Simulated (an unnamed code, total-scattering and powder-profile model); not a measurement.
**Cell from a noisy scan: Na2CuNiO4**

Simulated profile: kinematic lines, pseudo-Voigt shape with a Gaussian part from the instrument and a Lorentzian part 0.9λ/(D cos θ) + 4ε tan θ from the sample; no absorption or asymmetry.

Set-up: Cu Kα1+Kα2 X-rays, λ = 1.5406 Å (Kα1); 5° to 75° in steps of 0.013°; instrument width H² = U tan²θ + V tan θ + W with U = 0.0128, V = -0.0032, W = 0.00501 deg²; strongest peak 100000 counts, Poisson noise, background 5 % of it at low angle. The phase is pure Na2CuNiO4. A made-up structure: cell and coordinates come from a PBE relaxation of a made-up starting structure. Peaks picked from the smoothed scan:

```csv
2θ (°),height,FWHM (°)
16.849,94.8,0.250
34.073,20.4,0.281
34.851,20.0,0.257
36.256,39.4,0.307
41.485,100.0,0.327
45.069,3.7,0.326
53.710,10.8,0.373
58.636,21.1,0.402
61.549,20.8,0.412
64.311,6.9,0.420
69.563,5.8,0.441
72.244,8.1,0.560
73.539,3.3,0.379
```

Picked widths are read at half the prominence, so those of peaks with close neighbours or at the end of the range are artefacts. Each line has a Kα2 partner, which isn't picked apart here.

**Task.** Index the well-separated peaks and refine the cell.

On hexagonal axes (1/d² = 4(h² + hk + k²)/(3a²) + l²/c²) the peaks free of neighbours at other d are 16.849° = 006, 34.073° = 0 0 12, 34.851° = 012, 36.256° = 104, 41.485° = 018, 45.069° = 1 0 10, 53.710° = 0 1 14, 58.636° = 1 0 16, 61.549° = 110, 64.311° = 116, 69.563° = 0 1 20. Least squares on the picked positions gives a = 3.0108 Å, c = 31.5614 Å, r.m.s. 0.0075° in 2θ. The other picked peaks are weak, overlap or lie at the end of the range, and are left out of the fit. Where Kα1 and Kα2 aren't resolved the maximum lies above the Kα1 position, which biases the cell low.

The simulation used a = 3.0122 Å, c = 31.5709 Å in R-3m, with crystallites of 40 nm and microstrain 0.0005; 16 lines above 0.2 % of the strongest lie in the range and 13 maxima were picked. The fitted edges miss the true ones by up to 0.0095 Å.

All indices obey -h+k+l=3n, so the lattice is rhombohedrally centred (R). The space group sets no further condition on zones or rows. Absences alone leave R3, R-3, R32, R3m and R-3m; intensities must choose among them. The listed lines don't settle it: they also obey conditions that the true group lacks (for one, 0kl: l=2n), since the lines that break them are weak, overlapped or out of range. Groups such as R3c and R-3c, each with conditions of its own, can't be excluded from this list.

Cost of the run (unnamed code, cell relaxation, PBE, spin-polarised, Na2CuNiO4, 8 atoms, k-mesh 10×10×10, cutoff 420 eV): 3.1 min of wall time on 4 threads of Arm Neoverse V2, shared host.

[Logs are printed without paths, hosts, clocks, repeated set-up lines and the standing remarks that a program may print on its own settings, such as how far it seeks lower states.]

[A formula made up here can match a known compound.]
